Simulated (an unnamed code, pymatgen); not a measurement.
## What cell gives these lines?

Radiation: X-rays of λ = 0.3542 Å. One phase. Its formula is CaAl2Pb2.

Simulated with pymatgen: kinematic powder X-ray diffraction, neutral independent atoms without anomalous dispersion, Lorentz-polarisation factor of an unpolarised beam without monochromator; isotropic B of 0.76 Å² (Pb), 1.25 Å² (Ca) and 1.21 Å² (Al). Listed are lines of intensity 0.1 or more between 0° and 16°, the first 20.

```tsv
2θ (°)	d (Å)	I
2.626	7.7288	1.6
5.000	4.0599	100.0
5.253	3.8644	29.0
6.230	3.2590	67.9
6.825	2.9753	55.1
7.314	2.7766	11.9
7.884	2.5763	2.7
8.153	2.4913	71.3
8.617	2.3575	64.8
9.658	2.1038	35.4
10.010	2.0300	0.3
10.393	1.9553	3.0
10.435	1.9476	0.5
10.518	1.9322	11.6
10.881	1.8679	28.8
11.000	1.8477	18.7
11.501	1.7675	25.7
12.479	1.6295	3.0
12.549	1.6205	16.6
12.651	1.6074	40.4
```

Find the lattice, the cell and the symmetry.

The lines index on tetragonal axes, where 1/d² = (h² + k²)/a² + l²/c². Least squares over the listed lines gives 1/a² = 0.056484 and 1/c² = 0.004185 Å⁻².

| 2θ (°) | 1/d² obs | hkl | 1/d² calc |
| --- | --- | --- | --- |
| 2.626 | 0.01674 | 002 | 0.01674 |
| 5.000 | 0.06066 | 101 | 0.06067 |
| 5.253 | 0.06695 | 004 | 0.06697 |
| 6.230 | 0.09415 | 103 | 0.09415 |
| 6.825 | 0.11297 | 110 | 0.11297 |
| 7.314 | 0.12971 | 112 | 0.12971 |
| 7.884 | 0.15068 | 006 | 0.15067 |
| 8.153 | 0.16112 | 105 | 0.16112 |
| 8.617 | 0.17995 | 114 | 0.17993 |
| 9.658 | 0.22595 | 200 | 0.22594 |
| 10.010 | 0.24267 | 202 | 0.24268 |
| 10.393 | 0.26155 | 107 | 0.26156 |
| 10.435 | 0.26366 | 116 | 0.26364 |
| 10.518 | 0.26786 | 008 | 0.26786 |
| 10.881 | 0.28661 | 211 | 0.28661 |
| 11.000 | 0.29289 | 204 | 0.29290 |
| 11.501 | 0.32009 | 213 | 0.32009 |
| 12.479 | 0.37662 | 206 | 0.37661 |
| 12.549 | 0.38084 | 118 | 0.38083 |
| 12.651 | 0.38703 | 215 | 0.38705 |

Cell: a = 4.208 Å, c = 15.457 Å; volume 273.7 Å³.

All indices obey h+k+l=2n, so the lattice is body-centred (I). The space group sets no further condition on zones or rows. Absences alone leave I4, I-4, I4/m, I422, I4mm, I-4m2, I-42m and I4/mmm; intensities must choose among them.

In the model, 2 formula units of CaAl2Pb2 fill the cell, 27.4 Å³ a site, density 6.17 g/cm³.

The pattern was computed from this structure, CaAl2Pb2, I4/mmm (no. 139):

```
site  atom    x    y       z
  4e    Pb  1/2  1/2  0.1159
  2a    Ca    0    0       0
  4d    Al    0  1/2     1/4
```

The structure is made up (other elements in a known structure type) and was relaxed with DFT (PBE) in that symmetry; it need not be stable.

Measured cost of the runs behind these results (CaAl2Pb2), all on 4 threads of Arm Neoverse V2, shared host:

| program | run | level | atoms | k-mesh | cutoff | wall time |
| --- | --- | --- | --- | --- | --- | --- |
| pymatgen | X-ray powder pattern | – | – | – | – | 1.4 s |
| unnamed code | cell relaxation | PBE | 5 | 8×8×8 | 420 eV | 32 s |

[Logs are printed without paths, hosts, clocks, repeated set-up lines and the standing remarks that a program may print on its own settings, such as how far it seeks lower states.]

[A formula made up here can match a known compound.]
